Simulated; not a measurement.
# Dielectric response of Na2S (110) films

Aim: the electronic and static ε of antifluorite Na2S (110) from films of several thicknesses in a field.

Method: plane-wave DFT, PBE, built-in PAW, in the first sound run; inputs show where later runs differ.

## Step 1: Starting point

The cell holds 12 atoms: 4 S and 8 Na. Its edges and angles: a = 4.624 Å, b = 6.540 Å, c = 24.937 Å, α = 90.0°, β = 90.0°, γ = 90.0°. It derives from Na2S (antifluorite Na2S). Vacuum lies along c.

## Step 2: Relaxing the slab, 12 atoms, units 4

The structure is relaxed first, because levels and dipoles at a surface follow the positions of the outer atoms.

The input, input.yaml:

```yaml
crystal:
  lattice:
    - [4.62447835, 0.0, 0.0]
    - [0.0, 6.54, 0.0]
    - [0.0, 0.0, 24.9367175234]
  atoms:
    - { symbol: S, position: [0.5, 0.5, 0.3609135802] }
    - { symbol: Na, position: [0.0, 0.75, 0.3609135802] }
    - { symbol: Na, position: [0.0, 0.25, 0.3609135802] }
    - { symbol: S, position: [0.0, 0.0, 0.4536378601] }
    - { symbol: Na, position: [0.5, 0.25, 0.4536378601] }
    - { symbol: Na, position: [0.5, 0.75, 0.4536378601] }
    - { symbol: S, position: [0.5, 0.5, 0.5463621399] }
    - { symbol: Na, position: [0.0, 0.75, 0.5463621399] }
    - { symbol: Na, position: [0.0, 0.25, 0.5463621399] }
    - { symbol: S, position: [0.0, 0.0, 0.6390864198] }
    - { symbol: Na, position: [0.5, 0.25, 0.6390864198] }
    - { symbol: Na, position: [0.5, 0.75, 0.6390864198] }
kpoints:
  mp_grid: { grid: [6, 4, 1] }
hamiltonian:
  xc: pbe
scf:
  occupations: { method: fixed }
  convergence: { dr2_threshold: 1.0e-09 }
efield:
  axis: 3
  dipole_correction: true
  ramp_position: 0.97
  ramp_width: 0.06
relax:
  f_tol: 0.003
  max_steps: 100
output:
  eigenvalues: true
  write_potential: true
  write_density: true
  volumetric_format: npy
```

On the command line:

```
dft run input.yaml --threads 4 --pin off --max-ram 8192MiB --backend cpu --events-out ev --progress --plain --runs-dir out
```

Numbers of over 12 decimals in the logs are rounded to 6 here.

What it wrote:

```text
Engine: dft, aarch64-unknown-linux-gnu
Pseudopotentials: kind: paw
Pseudopotential: S, paw, valence charge 6, recommended cutoff 420 eV (normal), S.paw
Pseudopotential: Na, paw, valence charge 9, recommended cutoff 420 eV (normal), Na.paw
Functional definition: PBE
  parameter kappa = 0.804
  parameter beta = 0.066725
  exchange = pbe_x(kappa = kappa, mu = beta*pi^2/3)
  correlation = pbe_c(beta = beta)
Crystal: 12 atoms, lattice volume = 754.188 Å³
Basis set: ecut = 420 eV, 14745 PW (Γ), exchange–correlation on 64×90×360 points (8 copies of the dense FFT grid, shifted against one another)
Bands: 60, of which v1, the nominal top of the filled ones, is band 48 counted from 1 (47 counted from 0)
Symmetry: 4 space group operations
k-points: 12 of 24
Non-local potential: S, projectors of the file, l = 0: 2, l = 1: 2, l = 2: 2
Non-local potential: Na, projectors of the file, l = 0: 3, l = 1: 2, l = 2: 1
PAW form: soft (Blöchl's): semilocal exchange-correlation on the pseudo side does not see the compensation charge
PAW one-centre angular grid: S, 110 points (default); XC on 64 Gauss nodes
PAW one-centre angular grid: Na, 110 points (default); XC on 64 Gauss nodes
Initial density: superposition of atomic densities (neutral atoms: chi_scale 0, normalization atom), corrected by the library's trained network
Initial wavefunctions: pseudopotential atomic-orbital guess
Functional: x = pbe(κ = 0.804, μ = 0.219515), c = pbe(β = 0.066725)
SCF iter   1: F=—  HF=-15510.937272 eV  |F-HF|=—  |Δ(HF+E_count)|=         —  Δρ=7.59e-4  dr2=1.75e-2  ethr=1.77e-3  p=-0.000 e·Å  D=-1.40e-14 V/Å  ΔV_dip=0.00 eV  dr2_dipole=3.00e-12  V_vac-E_F(+/−)=4.47/4.47 eV  ⟨swp⟩=5.6  Hψ=2582  notcnv=0  defer=119
efield: sawtooth ramp at fractional position 0.9700 (set: `efield.ramp_position`, or a place that a band, a saddle search or an elastic batch's reference lends), width 0.0600; the density the first Hamiltonian is built on has a dipole p = -0.000 e·Å; the dipole correction subtracts the counter field D = -1.40e-14 V/Å, which shifts the + side's vacuum level by +0.00 eV against the − side's; the planar-averaged density in the ramp window peaks in size at 4.3e-6 e/Å³
preconditioner: auto → Resta (q_TF=auto, 1.935 Å⁻¹)  ε∞=1.9  [insulator: Δε(μ)=2.006 eV  Ē_g=7.884 eV  n_scr=92 (ndim 8)  ℏωp=7.6 eV  f_vac=0.605  ε∞_Penn≈1.9  vacuum switching on, ρ_ref=4.5e-3 e/Å³]
SCF iter   2: F=—  HF=-15510.937217 eV  |F-HF|=—  |Δ(HF+E_count)|=   5.55e-5  Δρ=2.86e-4  dr2=8.80e-4  ethr=1.82e-5  p=-0.000 e·Å  D=-3.62e-7 V/Å  ΔV_dip=0.00 eV  dr2_dipole=2.57e-11  V_vac-E_F(+/−)=4.52/4.52 eV  ⟨swp⟩=3.4  Hψ=1062  notcnv=0  defer=120
density mixer auto → msr1: gapped (density of states about μ 0.11 of a free-electron gas's, 92 screened modes)
SCF iter   3: F=—  HF=-15510.937949 eV  |F-HF|=—  |Δ(HF+E_count)|=   7.32e-4  Δρ=1.26e-4  dr2=2.11e-4  ethr=9.17e-7  p=-0.000 e·Å  D=-1.50e-6 V/Å  ΔV_dip=0.00 eV  dr2_dipole=5.24e-11  V_vac-E_F(+/−)=4.51/4.51 eV  ⟨swp⟩=2.5  Hψ=860  notcnv=0  defer=120
SCF iter   4: F=—  HF=-15510.938259 eV  |F-HF|=—  |Δ(HF+E_count)|=   3.10e-4  Δρ=3.53e-5  dr2=2.32e-5  ethr=2.20e-7  p=0.000 e·Å  D=1.49e-6 V/Å  ΔV_dip=-0.00 eV  dr2_dipole=8.50e-11  V_vac-E_F(+/−)=4.50/4.50 eV  ⟨swp⟩=2.2  Hψ=850  notcnv=0  defer=120
SCF iter   5: F=—  HF=-15510.938271 eV  |F-HF|=—  |Δ(HF+E_count)|=   1.18e-5  Δρ=1.16e-5  dr2=1.47e-6  ethr=2.42e-8  p=-0.000 e·Å  D=-2.87e-7 V/Å  ΔV_dip=0.00 eV  dr2_dipole=3.42e-12  V_vac-E_F(+/−)=4.50/4.50 eV  ⟨swp⟩=2.0  Hψ=824  notcnv=0  defer=120
SCF iter   6: F=—  HF=-15510.938283 eV  |F-HF|=—  |Δ(HF+E_count)|=   1.19e-5  Δρ=2.61e-6  dr2=1.13e-7  ethr=1.53e-9  p=0.000 e·Å  D=2.48e-7 V/Å  ΔV_dip=-0.00 eV  dr2_dipole=2.89e-12  V_vac-E_F(+/−)=4.50/4.50 eV  ⟨swp⟩=2.0  Hψ=890  notcnv=0  defer=109
SCF iter   7: F=—  HF=-15510.938283 eV  |F-HF|=—  |Δ(HF+E_count)|=   6.15e-8  Δρ=9.20e-7  dr2=9.23e-9  ethr=1.18e-10  p=-0.000 e·Å  D=-1.06e-7 V/Å  ΔV_dip=0.00 eV  dr2_dipole=4.72e-13  V_vac-E_F(+/−)=4.50/4.50 eV  ⟨swp⟩=2.0  Hψ=848  notcnv=0  defer=110
iter 8 did not close the SCF: its close was put off until two iterations running show no level that it waits for move by more than its bar (scf_convergence_deferred on its scf_iter line)
SCF iter   8: F=-15510.938283 eV  HF=-15510.938283 eV  |F-HF|=6.58e-9  |Δ(HF+E_count)|=   1.66e-8  Δρ=1.97e-7  dr2=5.90e-10  ethr=1.04e-12  p=0.000 e·Å  D=7.28e-8 V/Å  ΔV_dip=-0.00 eV  dr2_dipole=2.31e-13  V_vac-E_F(+/−)=4.50/4.50 eV  ⟨swp⟩=25.8  Hψ=5783  notcnv=0
iter 9 did not close the SCF: its close was put off until two iterations running show no level that it waits for move by more than its bar (scf_convergence_deferred on its scf_iter line)
SCF iter   9: F=-15510.938283 eV  HF=-15510.938283 eV  |F-HF|=1.51e-10  |Δ(HF+E_count)|=   6.61e-9  Δρ=6.37e-8  dr2=5.70e-11  ethr=1.00e-12  p=-0.000 e·Å  D=-1.19e-7 V/Å  ΔV_dip=0.00 eV  dr2_dipole=6.58e-13  V_vac-E_F(+/−)=4.50/4.50 eV  ⟨swp⟩=6.2  Hψ=3505  notcnv=0
iter 10 did not close the SCF: its close was put off until two iterations running show no level that it waits for move by more than its bar (scf_convergence_deferred on its scf_iter line)
SCF iter  10: F=-15510.938283 eV  HF=-15510.938283 eV  |F-HF|=3.46e-11  |Δ(HF+E_count)|=  2.33e-10  Δρ=2.63e-8  dr2=1.16e-11  ethr=1.00e-12  p=0.000 e·Å  D=1.38e-7 V/Å  ΔV_dip=-0.00 eV  dr2_dipole=8.87e-13  V_vac-E_F(+/−)=4.50/4.50 eV  ⟨swp⟩=6.1  Hψ=3041  notcnv=0
SCF iter  11: F=-15510.938283 eV  HF=-15510.938283 eV  |F-HF|=1.13e-10  |Δ(HF+E_count)|=  3.82e-11  Δρ=9.71e-9  dr2=1.82e-12  ethr=1.00e-12  p=-0.000 e·Å  D=-7.63e-8 V/Å  ΔV_dip=0.00 eV  dr2_dipole=2.66e-13  V_vac-E_F(+/−)=4.50/4.50 eV  ⟨swp⟩=4.0  Hψ=2670  notcnv=0
SCF 1 converged in 11 iterations: F = -15510.938283 eV  dr2 = 1.82e-12
  greatest PAW one-centre occupation: 0.999 electrons in one spin orbital (limit 2), on the Na atom at site 7 (counted from 0), in its partial waves of l = 0
relax step   1: F+E_penalty+E_count = -15510.93828264 eV  Δ(F+E_penalty+E_count) = +0.000e0 eV  max|allowed force component| = 4.954e-1 eV/Å  Δτ_max = 0.0000 Å  (11 SCF iters, accepted)
Initial density: handed on by an earlier stage of this run
Initial wavefunctions: those handed on with the density
iter 1 solved again at ethr=7.83e-5 eV; its pass at ethr=3.10e-3 eV (dr2=7.51e-2 eV) is discarded
SCF iter   1: F=—  HF=-15511.120277 eV  |F-HF|=—  |Δ(HF+E_count)|=         —  Δρ=1.78e-3  dr2=7.84e-2  ethr=7.83e-5  p=-0.000 e·Å  D=-7.63e-8 V/Å  ΔV_dip=0.00 eV  dr2_dipole=1.96e-12  V_vac-E_F(+/−)=4.66/4.66 eV  ⟨swp⟩=1.5  Hψ=2213  notcnv=0  defer=115
[...]
SCF 3 converged in 8 iterations: F = -15511.121080 eV  dr2 = 2.01e-10
  greatest PAW one-centre occupation: 0.999 electrons in one spin orbital (limit 2), on the Na atom at site 2 (counted from 0), in its partial waves of l = 0
relax step   3: F+E_penalty+E_count = -15511.12107962 eV  Δ(F+E_penalty+E_count) = -6.494e-3 eV  max|allowed force component| = 2.495e-2 eV/Å  Δτ_max = 0.0252 Å  (8 SCF iters, accepted)
[...]
relax step   4: F+E_penalty+E_count = -15511.12134400 eV  Δ(F+E_penalty+E_count) = -2.644e-4 eV  max|allowed force component| = 3.230e-3 eV/Å  Δτ_max = 0.0060 Å  (8 SCF iters, accepted)
SCF iter   1: F=—  HF=-15511.121349 eV  |F-HF|=—  |Δ(HF+E_count)|=         —  Δρ=1.94e-5  dr2=1.15e-5  ethr=1.53e-7  p=-0.000 e·Å  D=-7.50e-9 V/Å  ΔV_dip=0.00 eV  dr2_dipole=1.63e-15  V_vac-E_F(+/−)=4.57/4.57 eV  ⟨swp⟩=2.0  Hψ=1092  notcnv=0  defer=117
efield: sawtooth ramp at fractional position 0.9700 (set: `efield.ramp_position`, or a place that a band, a saddle search or an elastic batch's reference lends), width 0.0600; the density the first Hamiltonian is built on has a dipole p = -0.000 e·Å; the dipole correction subtracts the counter field D = -7.50e-9 V/Å, which shifts the + side's vacuum level by +0.00 eV against the − side's; the planar-averaged density in the ramp window peaks in size at 3.1e-6 e/Å³
preconditioner: auto → Resta (q_TF=auto, 1.935 Å⁻¹)  ε∞=1.9  [insulator: Δε(μ)=2.272 eV  Ē_g=8.041 eV  n_scr=92 (ndim 8)  ℏωp=7.6 eV  f_vac=0.613  ε∞_Penn≈1.9  vacuum switching on, ρ_ref=4.7e-3 e/Å³]
SCF iter   2: F=—  HF=-15511.121342 eV  |F-HF|=—  |Δ(HF+E_count)|=   6.51e-6  Δρ=8.43e-6  dr2=1.18e-6  ethr=1.19e-8  p=0.000 e·Å  D=1.60e-8 V/Å  ΔV_dip=-0.00 eV  dr2_dipole=5.18e-15  V_vac-E_F(+/−)=4.57/4.57 eV  ⟨swp⟩=2.0  Hψ=972  notcnv=0  defer=77  κ⁻¹=1.0e0(r=1)
density mixer auto → broyden: gapped, where msr1 would fit the directions that read negative (density of states about μ 0.07 of a free-electron gas's, 92 screened modes)
SCF iter   3: F=—  HF=-15511.121351 eV  |F-HF|=—  |Δ(HF+E_count)|=   8.20e-6  Δρ=3.71e-6  dr2=1.41e-7  ethr=1.23e-9  p=0.000 e·Å  D=1.87e-9 V/Å  ΔV_dip=-0.00 eV  dr2_dipole=4.13e-15  V_vac-E_F(+/−)=4.57/4.57 eV  ⟨swp⟩=2.0  Hψ=787  notcnv=0  defer=77  κ⁻¹=3.3e-2(r=2)
SCF iter   4: F=—  HF=-15511.121351 eV  |F-HF|=—  |Δ(HF+E_count)|=   6.69e-8  Δρ=9.49e-7  dr2=8.53e-9  ethr=1.47e-10  p=-0.000 e·Å  D=-1.69e-8 V/Å  ΔV_dip=0.00 eV  dr2_dipole=3.85e-15  V_vac-E_F(+/−)=4.57/4.57 eV  ⟨swp⟩=2.0  Hψ=797  notcnv=0  defer=77  κ⁻¹=4.4e-3(r=3)
SCF iter   5: F=—  HF=-15511.121351 eV  |F-HF|=—  |Δ(HF+E_count)|=   3.24e-8  Δρ=4.01e-7  dr2=1.19e-9  ethr=1.04e-12  p=-0.000 e·Å  D=-4.17e-9 V/Å  ΔV_dip=0.00 eV  dr2_dipole=5.41e-16  V_vac-E_F(+/−)=4.57/4.57 eV  ⟨swp⟩=11.8  Hψ=4337  notcnv=0  κ⁻¹=1.4e-4(r=4)
iter 6 did not close the SCF: its close was put off until two iterations running show no level that it waits for move by more than its bar (scf_convergence_deferred on its scf_iter line)
SCF iter   6: F=-15511.121351 eV  HF=-15511.121351 eV  |F-HF|=2.62e-10  |Δ(HF+E_count)|=   1.07e-8  Δρ=6.70e-8  dr2=3.88e-11  ethr=1.04e-12  p=0.000 e·Å  D=5.03e-9 V/Å  ΔV_dip=-0.00 eV  dr2_dipole=1.18e-15  V_vac-E_F(+/−)=4.57/4.57 eV  ⟨swp⟩=8.3  Hψ=3500  notcnv=0  κ⁻¹=2.2e-5(r=5)
SCF iter   7: F=-15511.121351 eV  HF=-15511.121351 eV  |F-HF|=3.97e-10  |Δ(HF+E_count)|=  7.82e-11  Δρ=3.07e-8  dr2=6.90e-12  ethr=1.00e-12  p=-0.000 e·Å  D=-1.60e-9 V/Å  ΔV_dip=0.00 eV  dr2_dipole=6.73e-17  V_vac-E_F(+/−)=4.57/4.57 eV  ⟨swp⟩=4.5  Hψ=2730  notcnv=0
SCF 5 converged in 7 iterations: F = -15511.121351 eV  dr2 = 6.90e-12
relax step   5: F+E_penalty+E_count = -15511.12135076 eV  Δ(F+E_penalty+E_count) = -6.761e-6 eV  max|allowed force component| = 1.574e-4 eV/Å  Δτ_max = 0.0011 Å  (7 SCF iters, accepted)
WARN: The output density's exchange-correlation potential varies sharply where the density is thin. Do not read a vacuum level from v_tot or v_xc, or from such a field of the output density. On a cell that repeats whose density bears no net charge and no dipole along the vacuum's axis use v_es (v_loc + v_h of the components); under efield.dipole_correction with no amplitude use v_es + v_field, which holds any externa [...]
SCF converged after 7 iterations
Stability not checked: this state was not tested for a lower state beside it, because the mixer in use, unlike msr1, does not test its closes by its own steps (another_mixer; see scf.mixing.algorithm and scf.lower_state_search)
Free energy (F): -15511.121351 eV
Harris-Foulkes:  -15511.121351 eV  (|F-HF|=3.97e-10)
Internal energy: -15511.121351 eV  (E = F + TS)
E sigma→0 (E₀):  -15511.121351 eV
Fermi energy:    -2.022747 eV
Dipole field:    D = 0.000000 V/Å  (p = 0.000000 e·Å, saw-weighted, corrected)
Work function:   Φ+ = 4.5672 eV   Φ− = 4.5672 eV
Levels:          The Fermi level and band energies are counted from a zero that moves with the ramp; work functions are not
--- Per-component energies (eV) ---
  E_band       = -2180.851319
  E_kinetic    = 1396.433264
  E_local      = -58715.974445  (includes V_loc(G=0)·N_el)
  E_nonlocal   = 1034.748257
  E_hartree    = 27598.698319
  E_xc         = -704.571417
  E_vxc        = -755.933155  (∫ρ·V_xc dr)
  E_paw        = -4506.093905  (= ΣΔE_a)
  E_vpaw       = -337.521640  (= ΣTr[D̂ρ^β])
  E_aug_tail   = -0.000221  (compensation charges beyond the density's cutoff)
  E_efield     = 0.000000  (sawtooth field / dipole correction)
  E_vefield    = 0.000000  (∫n·V_field dr)
  E_ewald      = 18385.638797
  E_smearing   = -0.000000  (= −TS)
  E_closure    = -0.000000  (closes the sum)
  Σ components = -15511.121351   (vs F -15511.121351, Δ=0.00e0)
--- Forces (eV/Å), atoms counted from 1 ---
  atom   1  S     -0.00000000     0.00000000    -0.00004977
  atom   2  Na     0.00000000     0.00015741     0.00005867
  atom   3  Na    -0.00000000    -0.00015741     0.00005867
  atom   4  S     -0.00000000    -0.00000000    -0.00013667
  atom   5  Na     0.00000000    -0.00001299     0.00013891
  atom   6  Na    -0.00000000     0.00001299     0.00013891
  atom   7  S     -0.00000000     0.00000000     0.00013666
  atom   8  Na     0.00000000    -0.00001300    -0.00013892
  atom   9  Na    -0.00000000     0.00001300    -0.00013892
  atom  10  S      0.00000000     0.00000000     0.00004974
  atom  11  Na     0.00000000     0.00015741    -0.00005865
  atom  12  Na    -0.00000000    -0.00015741    -0.00005865
  max |Σ_I F_I| component: 1.69e-8 eV/Å
--- Band table (eV; the first three rows and the last of 12) ---
  k-point 0: bands = [... 44 lower, -2.2281, -2.1186, -2.0965, -2.0913, 0.2496, 0.8467, 1.9500, 1.9938, ... 8 higher]
  k-point 1: bands = [... 44 lower, -2.1350, -2.1312, -2.1141, -2.1004, 0.7496, 1.0980, 2.0345, 2.1222, ... 8 higher]
  k-point 2: bands = [... 44 lower, -2.1564, -2.1564, -2.1067, -2.1067, 1.5033, 1.5033, 2.0008, 2.0008, ... 8 higher]
  k-point 11: bands = [... 44 lower, -2.1753, -2.1753, -2.0692, -2.0692, 2.0609, 2.0609, 2.8124, 2.8124, ... 8 higher]
--- Relaxed structure (5 steps of the walk, 5 accepted, 0 SCFs on fresh bases) ---
  F+E_penalty+E_count = -15511.12135076 eV   max|allowed force component| = 1.574e-4 eV/Å
  atoms:
    - { symbol: S, position: [0.5, 0.500000, 0.364237] }
    - { symbol: Na, position: [1.6637278873453567e-18, 0.728807, 0.362863] }
    - { symbol: Na, position: [-1.663727887345364e-18, 0.271193, 0.362863] }
    - { symbol: S, position: [0, 0, 0.450166] }
    - { symbol: Na, position: [0.5, 0.250658, 0.454140] }
    - { symbol: Na, position: [0.5, 0.749342, 0.454140] }
    - { symbol: S, position: [0.5, 0.500000, 0.549834] }
    - { symbol: Na, position: [0, 0.750658, 0.545860] }
    - { symbol: Na, position: [0, 0.249342, 0.545860] }
    - { symbol: S, position: [0, 0, 0.635763] }
    - { symbol: Na, position: [0.5, 0.228807, 0.637137] }
    - { symbol: Na, position: [0.5, 0.771193, 0.637137] }
```

Run time: 75 s. Hardware: 4 threads of Arm Neoverse V1, shared host; peak memory 1.6 GiB.

Step by step:

```
step  energy less that of the first step (eV)  largest force component (eV/Å)
   1                                   0.0000                          0.4954
   2                                  -0.1763                          0.0679
   3                                  -0.1828                          0.0249
   4                                  -0.1831                          0.0032
   5                                  -0.1831                          0.0002
```

The run keeps the 4 symmetry operations that it works with, so distortions that break them were not tested.

The atoms that moved most (Å):

```
atom     dx      dy      dz  length
Na11  0.000  -0.139  -0.049   0.147
Na12  0.000   0.139  -0.049   0.147
 Na3  0.000   0.139   0.049   0.147
 Na2  0.000  -0.139   0.049   0.147
  S4  0.000   0.000  -0.087   0.087
  S7  0.000   0.000   0.087   0.087
  S1  0.000   0.000   0.083   0.083
 S10  0.000   0.000  -0.083   0.083
```

This step gave:

* gap on the k-mesh: 2.272 eV
* dipole along the normal: 1.70e-8 e·Å
* ionisation energy, upper face: 4.567 eV
* electron affinity, upper face: 2.295 eV

Running mean over 2.312 Å of the planar mean; the ramp of the sawtooth is left out. The electron's electrostatic potential energy less the highest filled level by z:

z (Å), electron's electrostatic potential energy less the highest filled level (eV) and a bar from the least value:
```
        4       4.57 ##############################
        5       4.56 ##############################
        6       4.54 ##############################
        7       4.23 ############################
        8       1.45 ############
        9      -0.44 #
       10      -0.64 
       11      -0.42 #
       12      -0.34 ##
       13      -0.35 ##
       14      -0.43 #
       15      -0.63 
       16      -0.42 #
       17       1.71 ##############
       18       4.28 ############################
       19       4.54 ##############################
       20       4.56 ##############################
       21       4.57 ##############################
```

The relaxation took 5 steps and lowered the energy by 0.18 eV; the largest force on the free atoms ends at 1.6e-4 eV/Å.

The gap is 2.27 eV, with the valence edge 4.57 eV and the conduction edge 2.29 eV under the upper vacuum level.

## Step 3: Atoms held, 12 atoms, units 4, field 0.1 V/Å

A sawtooth potential applies the field, turning back in the middle of the vacuum. With the dipole correction the typed value is the field outside the slab. The induced dipole is small, so the SCF threshold is tight.

The input, input.yaml:

```yaml
crystal:
  lattice:
    - [4.62447835, 0.0, 0.0]
    - [0.0, 6.54, 0.0]
    - [0.0, 0.0, 24.9367175234]
  atoms:
    - { symbol: S, position: [0.5, 0.5, 0.3642367846] }
    - { symbol: Na, position: [0.0, 0.7288072622, 0.3628628073] }
    - { symbol: Na, position: [0.0, 0.2711927378, 0.3628628073] }
    - { symbol: S, position: [0.0, 0.0, 0.4501662808] }
    - { symbol: Na, position: [0.5, 0.2506577642, 0.454140252] }
    - { symbol: Na, position: [0.5, 0.7493422358, 0.454140252] }
    - { symbol: S, position: [0.5, 0.5, 0.549833719] }
    - { symbol: Na, position: [0.0, 0.7506577646, 0.5458597483] }
    - { symbol: Na, position: [0.0, 0.2493422354, 0.5458597483] }
    - { symbol: S, position: [0.0, 0.0, 0.6357632156] }
    - { symbol: Na, position: [0.5, 0.2288072621, 0.6371371924] }
    - { symbol: Na, position: [0.5, 0.7711927379, 0.6371371924] }
kpoints:
  mp_grid: { grid: [6, 4, 1] }
hamiltonian:
  xc: pbe
scf:
  occupations: { method: fixed }
  convergence: { dr2_threshold: 1.0e-10 }
efield:
  axis: 3
  dipole_correction: true
  ramp_position: 0.9379
  ramp_width: 0.1242
  amplitude: 0.1
output:
  write_potential: true
  write_density: true
  volumetric_format: npy
```

What it wrote:

```text
[...]
Crystal: 12 atoms, lattice volume = 754.188 Å³
Basis set: ecut = 420 eV, 14745 PW (Γ)
Bands: 60, of which v1, the nominal top of the filled ones, is band 48 counted from 1 (47 counted from 0)
Symmetry: 4 space group operations
k-points: 12 of 24
[...]
SCF iter   1: F=—  HF=-15516.259416 eV  |F-HF|=—  |Δ(HF+E_count)|=         —  Δρ=2.53e-2  dr2=1.52e1  ethr=3.10e-3  p=0.161 e·Å  D=3.87e-2 V/Å  ΔV_dip=-0.96 eV  dr2_dipole=2.39e-3  V_vac-E_F(+/−)=9.52/8.37 eV  ⟨swp⟩=5.5  Hψ=2566  notcnv=0  defer=119
[...]
SCF iter  13: F=-15511.127814 eV  HF=-15511.127814 eV  |F-HF|=7.09e-11  |Δ(HF+E_count)|=  6.55e-10  Δρ=6.60e-8  dr2=2.49e-11  ethr=1.00e-12  p=0.124 e·Å  D=2.98e-2 V/Å  ΔV_dip=-0.74 eV  dr2_dipole=3.40e-15  V_vac-E_F(+/−)=5.13/3.76 eV  ⟨swp⟩=17.9  Hψ=3253  notcnv=0
SCF 1 converged in 13 iterations: F = -15511.127814 eV  dr2 = 2.49e-11
[...]
SCF converged after 13 iterations
[...]
Free energy (F): -15511.127814 eV
[...]
Internal energy: -15511.127814 eV  (E = F + TS)
E sigma→0 (E₀):  -15511.127814 eV
Fermi energy:    -1.934987 eV
Dipole field:    D = 0.029822 V/Å  (p = 0.124295 e·Å, saw-weighted, corrected)
Work function:   not extracted (applied field tilts the vacuum); planar V_es + V_field profile in the machine report
[...]
--- Band table (eV; the first three rows and the last of 12) ---
  k-point 0: bands = [... 44 lower, -2.1788, -2.1741, -2.0885, -2.0117, 0.2257, 0.8547, 1.8665, 1.9989, ... 8 higher]
  k-point 1: bands = [... 44 lower, -2.2114, -2.1209, -2.0552, -2.0374, 0.7045, 1.1259, 2.0029, 2.0960, ... 8 higher]
  k-point 2: bands = [... 44 lower, -2.2230, -2.1596, -2.0654, -2.0210, 1.3535, 1.6210, 1.8818, 2.1025, ... 8 higher]
  k-point 11: bands = [... 44 lower, -2.2461, -2.1542, -2.0986, -1.9840, 1.9396, 2.1740, 2.7713, 2.8229, ... 8 higher]
```

Wall time 16 s (4 threads); peak memory 1.5 GiB; 63 s of CPU time.

This step gave:

- gap on the k-mesh: 2.161 eV
- dipole along the normal: 0.1243 e·Å

The dipole is 0.124 e·Å, and the gap on the mesh 2.161 eV.

(Continued in part 2 of 5.)

[Logs are printed without paths, hosts, clocks, repeated set-up lines and the standing remarks that a program may print on its own settings, such as how far it seeks lower states.]

[Hosts, paths, dates, database ids (printed as entryN), source tags and the programs' standing remarks are cut or masked in the printed files.]

[Maps of the electrostatic potential energy from the program leave out the sawtooth potential of an applied field or a dipole correction, so their vacuum need not be flat; planar profiles and work functions include it.]
